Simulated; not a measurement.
# Amorphous SiO: valence band and core levels, part 2 of 7

Wanted: XPS lines and valence band of amorphous SiO, from a random start taken through short hot and cool dynamics.

DFT, LDA, plane-wave PAW, scalar-relativistic; PAW set soft_1.

So far: Set-up; Relaxing the atoms.

### Step 3. Dynamics at 3400 K

A short run with the thermostat set to 3400 K, starting from rest and too brief to equilibrate, lets the random network rearrange; the cutoff and mesh are cut down, since only a plausible structure is wanted. It starts from the last accepted geometry of the run before, which hadn't met its force target.

Input file input.yaml:

```yaml
crystal:
  lattice:
    - [7.9933902033, 0.0, 0.0]
    - [0.0, 7.9933902033, 0.0]
    - [0.0, 0.0, 7.9933902033]
  atoms:
    - { symbol: Si, position: [-0.00080579, 0.28765254, 0.82376924] }
    - { symbol: Si, position: [0.62471265, 0.08417092, 0.54210678] }
    - { symbol: Si, position: [0.51629533, 0.21425114, 0.79398338] }
    - { symbol: Si, position: [0.08460278, 0.27486147, 0.30522468] }
    - { symbol: Si, position: [0.43894592, 0.57747725, 0.77753955] }
    - { symbol: Si, position: [0.68372391, 0.30492193, 0.00661609] }
    - { symbol: Si, position: [1.01683776, 0.66511854, 0.37456923] }
    - { symbol: Si, position: [0.92170866, 0.07007152, 0.62421199] }
    - { symbol: Si, position: [0.13657434, 0.74774055, 0.74847028] }
    - { symbol: Si, position: [0.79034375, 0.84086762, 0.23920401] }
    - { symbol: Si, position: [0.20359509, 0.75092168, 0.15217861] }
    - { symbol: Si, position: [0.5327897, 0.58565401, 1.07712995] }
    - { symbol: Si, position: [0.47679044, 0.03091179, 0.27531635] }
    - { symbol: Si, position: [0.69905608, 0.39657141, 0.64214043] }
    - { symbol: Si, position: [0.40998687, 0.307577, 0.32166752] }
    - { symbol: O, position: [0.89187239, 0.43268887, 0.70585044] }
    - { symbol: O, position: [1.00461429, 0.89472399, 0.69429502] }
    - { symbol: O, position: [0.33969429, 0.59446416, 0.15012716] }
    - { symbol: O, position: [0.54956094, 0.37991152, 0.16891894] }
    - { symbol: O, position: [0.88093147, 0.25512892, 0.00594504] }
    - { symbol: O, position: [0.67397848, 1.01557747, 0.19630069] }
    - { symbol: O, position: [1.01729652, 0.13782275, 0.45021548] }
    - { symbol: O, position: [0.14862717, 0.76977426, 0.9524059] }
    - { symbol: O, position: [0.32545653, 0.90763241, 0.21524096] }
    - { symbol: O, position: [0.68188076, 0.2834572, 0.46494277] }
    - { symbol: O, position: [0.68626488, 0.50852028, 0.95619979] }
    - { symbol: O, position: [0.58464655, 0.56952656, 0.62796234] }
    - { symbol: O, position: [0.63892189, 0.70938524, 0.19802561] }
    - { symbol: O, position: [0.37886453, 0.37818984, 0.78714498] }
    - { symbol: O, position: [0.99577986, 0.45944223, 0.35104166] }
kpoints:
  mp_grid: { grid: [1, 1, 1] }
scf:
  occupations: { method: fermi_dirac, width: 0.1 }
  n_extra_bands: 21
hamiltonian:
  xc: lda
  pseudopotentials: { kind: paw, paw: { folder: soft_1 }, xc_functional: pbe }
output:
  forces: true
basis:
  ecutwfc: 320
md:
  timestep: 1.5
  n_steps: 495
  ensemble: nvt_langevin
  temperature: 3400
  seed: 0
```

On the command line:

```bash
$ dft run input.yaml --threads 8 --pin off --max-ram 23552MiB --backend cpu --events-out ev --progress --plain --runs-dir out
```

Numbers of over 12 decimals in the logs are rounded to 6 here.

Log:

```text
Warning: md: disabling space-group detection — thermal motion breaks the input geometry's symmetry, so no spatial operation reduces the k-mesh or symmetrises the density; time reversal is kept, so that k and −k are solved as one point where they differ and the mesh holds both, and exact exchange and, on two spinor components, a DFT+U term hold to it where the run has them: on two components no moment then forms, and  [...]
[...]
Crystal: 30 atoms, lattice volume = 510.732 Å³
Basis set: ecut = 320 eV, 6619 PW (Γ)
Bands: 96, of which v1, the nominal top of the filled ones, is band 75 counted from 1 (74 counted from 0)
Symmetry: 1 space group operations
k-points: 1
[...]
SCF iter   1: F=—  HF=-17469.301514 eV  |F-HF|=—  |Δ(HF+E_count)|=         —  Δρ=6.25e-2  dr2=2.87e1  ethr=3.10e-3  ⟨swp⟩=8.0  Hψ=526  notcnv=0  defer=1
[...]
SCF iter  14: F=-17460.871115 eV  HF=-17460.871115 eV  |F-HF|=1.03e-9  |Δ(HF+E_count)|=   7.92e-9  Δρ=7.71e-7  dr2=5.63e-9  ethr=2.00e-11  ⟨swp⟩=4.0  Hψ=311  notcnv=0
SCF 1 converged in 14 iterations: F = -17460.871115 eV  dr2 = 5.63e-9
[...]
md step     0: t =     0.00 fs  T =     0.0 K  F+E_penalty+E_count = -17460.87111519 eV  E_kin = 0.000000 eV  (14 SCF iters)
[...]
SCF iter   7: F=-17460.868886 eV  HF=-17460.868886 eV  |F-HF|=3.47e-9  |Δ(HF+E_count)|=   2.69e-9  Δρ=1.78e-6  dr2=2.53e-8  ethr=2.00e-11  ⟨swp⟩=3.0  Hψ=414  notcnv=0
SCF 2 converged in 7 iterations: F = -17460.868886 eV  dr2 = 2.53e-8
md step     1: t =     1.50 fs  T =   106.9 K  F+E_penalty+E_count = -17460.86888590 eV  E_kin = 0.414691 eV  (7 SCF iters)
[...]
SCF iter   8: F=-17460.847562 eV  HF=-17460.847562 eV  |F-HF|=1.63e-9  |Δ(HF+E_count)|=   2.21e-8  Δρ=1.58e-6  dr2=1.60e-8  ethr=2.00e-11  ⟨swp⟩=5.0  Hψ=314  notcnv=0
SCF 3 converged in 8 iterations: F = -17460.847562 eV  dr2 = 1.60e-8
[...]
md step     2: t =     3.00 fs  T =   225.2 K  F+E_penalty+E_count = -17460.84756234 eV  E_kin = 0.873408 eV  (8 SCF iters)
[... from here on, the SCF cycles and remarks between the steps are left out ...]
md step     3: t =     4.50 fs  T =   309.3 K  F+E_penalty+E_count = -17460.79232313 eV  E_kin = 1.199377 eV  (8 SCF iters)
md step     4: t =     6.00 fs  T =   358.8 K  F+E_penalty+E_count = -17460.70461448 eV  E_kin = 1.391391 eV  (9 SCF iters)
md step     5: t =     7.50 fs  T =   392.3 K  F+E_penalty+E_count = -17460.58920789 eV  E_kin = 1.521251 eV  (7 SCF iters)
md step     6: t =     9.00 fs  T =   487.6 K  F+E_penalty+E_count = -17460.44268667 eV  E_kin = 1.890859 eV  (8 SCF iters)
md step     7: t =    10.50 fs  T =   526.2 K  F+E_penalty+E_count = -17460.24793343 eV  E_kin = 2.040365 eV  (7 SCF iters)
md step     8: t =    12.00 fs  T =   531.0 K  F+E_penalty+E_count = -17460.03168445 eV  E_kin = 2.058978 eV  (8 SCF iters)
md step     9: t =    13.50 fs  T =   569.9 K  F+E_penalty+E_count = -17459.83407894 eV  E_kin = 2.210065 eV  (7 SCF iters)
md step    10: t =    15.00 fs  T =   721.8 K  F+E_penalty+E_count = -17459.65878156 eV  E_kin = 2.799079 eV  (8 SCF iters)
md step    11: t =    16.50 fs  T =   759.9 K  F+E_penalty+E_count = -17459.48779614 eV  E_kin = 2.946875 eV  (7 SCF iters)
md step    12: t =    18.00 fs  T =   793.9 K  F+E_penalty+E_count = -17459.31416611 eV  E_kin = 3.078695 eV  (7 SCF iters)
md step    13: t =    19.50 fs  T =   868.9 K  F+E_penalty+E_count = -17459.14501848 eV  E_kin = 3.369354 eV  (7 SCF iters)
md step    14: t =    21.00 fs  T =   885.9 K  F+E_penalty+E_count = -17458.98117441 eV  E_kin = 3.435158 eV  (7 SCF iters)
md step    15: t =    22.50 fs  T =  1108.3 K  F+E_penalty+E_count = -17458.80656835 eV  E_kin = 4.297842 eV  (7 SCF iters)
md step    16: t =    24.00 fs  T =  1137.9 K  F+E_penalty+E_count = -17458.56613652 eV  E_kin = 4.412667 eV  (7 SCF iters)
md step    17: t =    25.50 fs  T =  1129.2 K  F+E_penalty+E_count = -17458.24765350 eV  E_kin = 4.378653 eV  (7 SCF iters)
md step    18: t =    27.00 fs  T =  1049.2 K  F+E_penalty+E_count = -17457.94591056 eV  E_kin = 4.068675 eV  (7 SCF iters)
md step    19: t =    28.50 fs  T =  1046.6 K  F+E_penalty+E_count = -17457.75727619 eV  E_kin = 4.058473 eV  (7 SCF iters)
md step    20: t =    30.00 fs  T =  1106.4 K  F+E_penalty+E_count = -17457.69265899 eV  E_kin = 4.290445 eV  (8 SCF iters)
md step    21: t =    31.50 fs  T =  1087.2 K  F+E_penalty+E_count = -17457.70567186 eV  E_kin = 4.216115 eV  (7 SCF iters)
md step    22: t =    33.00 fs  T =  1080.7 K  F+E_penalty+E_count = -17457.68774475 eV  E_kin = 4.190699 eV  (7 SCF iters)
md step    23: t =    34.50 fs  T =  1094.9 K  F+E_penalty+E_count = -17457.60328151 eV  E_kin = 4.245782 eV  (7 SCF iters)
md step    24: t =    36.00 fs  T =  1080.9 K  F+E_penalty+E_count = -17457.46888204 eV  E_kin = 4.191536 eV  (7 SCF iters)
md step    25: t =    37.50 fs  T =  1057.8 K  F+E_penalty+E_count = -17457.31530693 eV  E_kin = 4.102021 eV  (6 SCF iters)
md step    26: t =    39.00 fs  T =  1152.7 K  F+E_penalty+E_count = -17457.19894811 eV  E_kin = 4.469767 eV  (7 SCF iters)
md step    27: t =    40.50 fs  T =  1192.2 K  F+E_penalty+E_count = -17457.11026797 eV  E_kin = 4.622967 eV  (7 SCF iters)
md step    28: t =    42.00 fs  T =  1297.6 K  F+E_penalty+E_count = -17456.99560381 eV  E_kin = 5.031738 eV  (7 SCF iters)
md step    29: t =    43.50 fs  T =  1264.0 K  F+E_penalty+E_count = -17456.85786336 eV  E_kin = 4.901715 eV  (7 SCF iters)
md step    30: t =    45.00 fs  T =  1331.1 K  F+E_penalty+E_count = -17456.74083612 eV  E_kin = 5.161850 eV  (9 SCF iters)
md step    31: t =    46.50 fs  T =  1398.8 K  F+E_penalty+E_count = -17456.66547021 eV  E_kin = 5.424409 eV  (7 SCF iters)
md step    32: t =    48.00 fs  T =  1440.5 K  F+E_penalty+E_count = -17456.67599775 eV  E_kin = 5.585981 eV  (7 SCF iters)
md step    33: t =    49.50 fs  T =  1458.0 K  F+E_penalty+E_count = -17456.79023539 eV  E_kin = 5.653914 eV  (7 SCF iters)
md step    34: t =    51.00 fs  T =  1542.7 K  F+E_penalty+E_count = -17456.90034208 eV  E_kin = 5.982134 eV  (8 SCF iters)
md step    35: t =    52.50 fs  T =  1686.8 K  F+E_penalty+E_count = -17456.91991038 eV  E_kin = 6.541076 eV  (8 SCF iters)
md step    36: t =    54.00 fs  T =  1671.3 K  F+E_penalty+E_count = -17456.81823842 eV  E_kin = 6.480935 eV  (8 SCF iters)
md step    37: t =    55.50 fs  T =  1629.0 K  F+E_penalty+E_count = -17456.60451397 eV  E_kin = 6.316796 eV  (8 SCF iters)
md step    38: t =    57.00 fs  T =  1635.1 K  F+E_penalty+E_count = -17456.34841047 eV  E_kin = 6.340404 eV  (8 SCF iters)
md step    39: t =    58.50 fs  T =  1526.3 K  F+E_penalty+E_count = -17456.09095549 eV  E_kin = 5.918780 eV  (8 SCF iters)
[...]
md step    59: t =    88.50 fs  T =  2013.4 K  F+E_penalty+E_count = -17454.65798004 eV  E_kin = 7.807379 eV  (8 SCF iters)
md step    60: t =    90.00 fs  T =  2114.4 K  F+E_penalty+E_count = -17454.86616774 eV  E_kin = 8.199371 eV  (9 SCF iters)
md step    61: t =    91.50 fs  T =  2203.4 K  F+E_penalty+E_count = -17455.06380011 eV  E_kin = 8.544308 eV  (8 SCF iters)
md step    62: t =    93.00 fs  T =  2277.8 K  F+E_penalty+E_count = -17455.13805808 eV  E_kin = 8.832900 eV  (8 SCF iters)
md step    63: t =    94.50 fs  T =  2327.8 K  F+E_penalty+E_count = -17455.05693262 eV  E_kin = 9.026561 eV  (8 SCF iters)
md step    64: t =    96.00 fs  T =  2389.6 K  F+E_penalty+E_count = -17454.84116780 eV  E_kin = 9.266361 eV  (8 SCF iters)
md step    65: t =    97.50 fs  T =  2256.5 K  F+E_penalty+E_count = -17454.47274133 eV  E_kin = 8.750241 eV  (7 SCF iters)
md step    66: t =    99.00 fs  T =  2217.6 K  F+E_penalty+E_count = -17454.02262082 eV  E_kin = 8.599216 eV  (8 SCF iters)
md step    67: t =   100.50 fs  T =  2267.0 K  F+E_penalty+E_count = -17453.61925635 eV  E_kin = 8.791144 eV  (8 SCF iters)
md step    68: t =   102.00 fs  T =  2253.5 K  F+E_penalty+E_count = -17453.34823781 eV  E_kin = 8.738520 eV  (8 SCF iters)
md step    69: t =   103.50 fs  T =  2174.9 K  F+E_penalty+E_count = -17453.18193091 eV  E_kin = 8.433800 eV  (8 SCF iters)
[...]
SCF iter  10: F=-17453.108053 eV  HF=-17453.108053 eV  |F-HF|=3.60e-10  |Δ(HF+E_count)|=   9.32e-9  Δρ=1.36e-6  dr2=1.10e-8  ethr=2.00e-11  ⟨swp⟩=5.0  Hψ=308  notcnv=0
SCF 71 converged in 10 iterations: F = -17453.108053 eV  dr2 = 1.10e-8
md step    70: t =   105.00 fs  T =  2138.6 K  F+E_penalty+E_count = -17453.10805318 eV  E_kin = 8.293157 eV  (10 SCF iters)
SCF iter   1: F=—  HF=-17453.107426 eV  |F-HF|=—  |Δ(HF+E_count)|=         —  Δρ=7.12e-4  dr2=1.83e-3  ethr=1.15e-5  ⟨swp⟩=6.0  Hψ=297  notcnv=0  defer=2
[...]
```

Wall time 4.2 min (8 threads of Intel Xeon 6975P-C (Granite Rapids), shared host); peak memory 0.47 GiB.

The trajectory, sampled:

| time (fs) | T (K) | potential (meV/atom) |
| --- | --- | --- |
| 0.0 | 0 | 0.0 |
| 49.5 | 1458 | 136.0 |
| 99.0 | 2218 | 228.3 |
| 148.5 | 2454 | 358.3 |
| 198.0 | 2648 | 250.2 |
| 247.5 | 2663 | 261.4 |
| 297.0 | 3137 | 381.9 |
| 346.5 | 3264 | 461.1 |
| 396.0 | 3252 | 473.2 |
| 445.5 | 3679 | 489.2 |
| 495.0 | 3043 | 563.4 |
| 544.5 | 3885 | 399.7 |
| 594.0 | 3618 | 393.7 |
| 643.5 | 3948 | 404.5 |
| 693.0 | 4311 | 314.0 |
| 742.5 | 3372 | 500.9 |

Mean square displacement at the end: Si 3.2 Å², O 4.5 Å².

Positions (Å) and forces (eV/Å) at 742.5 fs:

```xyz
30
Lattice="7.993 0.000 0.000 0.000 7.993 0.000 0.000 0.000 7.993" Properties=species:S:1:pos:R:3:forces:R:3 pbc="T T T"
Si   -0.202    5.135    7.051   -0.111   -0.792   -0.254
Si    5.263    0.607    2.894   -6.294    3.235    3.528
Si    4.275    2.155    5.151   -4.273    1.181   -3.068
Si   -0.803    2.516    0.773   -1.426   -0.250    1.235
Si    4.767    5.211    6.744    0.979   -2.681    1.693
Si    6.377    0.823   -1.874    2.227    1.125   -0.671
Si    8.901    7.374    2.642    1.949   -2.669    0.213
Si    9.385    1.269    3.849   -1.310    2.772    1.926
Si    4.040    7.648    4.724   -1.059   -1.023   -0.229
Si    6.837    7.667    2.156    1.877   -3.764   -1.684
Si    2.344    6.559   -0.051   -2.882   -7.719    2.501
Si    4.518    5.256    9.571    3.906    0.298   -5.471
Si    3.486    1.698   -0.329   -0.577   -0.827   -0.230
Si    7.948    4.489    3.840    0.693   -1.842    2.524
Si    3.434    2.415    2.471    1.916    0.689    0.146
O     7.778    5.035    5.427   -0.198   -0.619   -2.865
O    10.555    9.030    5.064    1.323   -0.247   -0.698
O     3.495    5.291    0.082    0.132    2.944    0.976
O     3.720    4.257    2.414   -1.256   -2.143    1.785
O     8.595    2.616   -3.542   -0.350    0.291   -1.318
O     4.789    8.391   -1.597   -2.783   -0.255   -0.406
O     9.853    1.833    2.333    1.560    0.617    0.056
O     1.407    5.491    7.125    0.127    1.259    0.805
O     2.521    7.939   -0.440    1.911    7.707   -1.509
O     6.154   -0.427    4.126    0.154    1.083   -1.249
O     5.610    4.477    8.174   -1.667    0.118    0.746
O     5.769    2.309    5.462    4.870   -0.475    0.333
O     5.683    6.446    1.583   -0.293    0.525    1.197
O     3.702    3.270    6.196   -0.500   -0.545    1.118
O     7.776    2.970   -0.561    1.354    2.008   -1.128
```

From the last frames. The pair distribution g(r) by r; read off at these points:

| r (Å) | Si–Si | Si–O | O–O |
| --- | --- | --- | --- |
| 0.03 | 0 | 0 | 0 |
| 0.17 | 0 | 0 | 0 |
| 0.31 | 0 | 0 | 0 |
| 0.45 | 0 | 0 | 0 |
| 0.66 | 0 | 0 | 0 |
| 0.80 | 0 | 0 | 0 |
| 0.94 | 0 | 0 | 0 |
| 1.08 | 0 | 0 | 0 |
| 1.22 | 0 | 0 | 0 |
| 1.36 | 0 | 0.174 | 0 |
| 1.50 | 0 | 1.71 | 0 |
| 1.64 | 0 | 5.97 | 0 |
| 1.85 | 0 | 1.69 | 0 |
| 1.99 | 0.325 | 1.14 | 0 |
| 2.13 | 0.567 | 0.355 | 0 |
| 2.27 | 0.500 | 0.687 | 1.12 |
| 2.41 | 1.11 | 0.222 | 1.22 |
| 2.55 | 0.594 | 0.396 | 2.28 |
| 2.69 | 1.78 | 0.267 | 1.78 |
| 2.90 | 0.920 | 0.268 | 2.22 |
| 3.04 | 0.976 | 0.523 | 2.30 |
| 3.18 | 2.30 | 0.542 | 0.191 |
| 3.32 | 1.23 | 0.760 | 0.409 |
| 3.46 | 1.24 | 1.21 | 0.377 |
| 3.60 | 0.647 | 1.09 | 0.498 |
| 3.74 | 1.06 | 1.98 | 0.599 |
| 3.95 | 1.12 | 1.07 | 0.537 |
| 4.02 | 1.52 | 0.818 | 0.998 |
| 4.09 | 0.810 | 0.926 | 1.20 |
| 4.23 | 0.649 | 0.992 | 0.649 |
| 4.37 | 0.878 | 1.49 | 1.05 |
| 4.51 | 1.21 | 1.21 | 0.952 |
| 4.65 | 0.806 | 1.01 | 0.925 |
| 4.79 | 0.731 | 0.520 | 0.563 |
| 4.93 | 1.51 | 0.969 | 1.25 |
| 5.00 | 1.55 | 0.942 | 1.57 |
| 5.14 | 1.39 | 0.953 | 1.25 |
| 5.21 | 1.69 | 0.916 | 0.642 |
| 5.28 | 1.55 | 0.915 | 0.463 |
| 5.42 | 0.857 | 0.857 | 1.10 |
| 5.56 | 0.898 | 1.09 | 1.38 |

Beyond half the shortest lattice vector, 4.0 Å, g(r) counts periodic images.

A gap read on the k-mesh alone can miss the band edges.

Numbers from this step:

```
free energy             : -17445.8433 eV
energy at zero smearing : -17445.7767 eV
smearing term TS        : 0.1332 eV
Fermi energy            : 4.445 eV
symmetry operations     : 1
gap on the k-mesh       : 0.5231 eV
```

(Part 2 of 7 ends here.)

[Logs are printed without paths, hosts, clocks, repeated set-up lines and the standing remarks that a program may print on its own settings, such as how far it seeks lower states.]

[Hosts, paths, dates, database ids (printed as entryN), source tags and the programs' standing remarks are cut or masked in the printed files.]

[Maps of the electrostatic potential energy from the program leave out the sawtooth potential of an applied field or a dipole correction, so their vacuum need not be flat; work functions include it.]
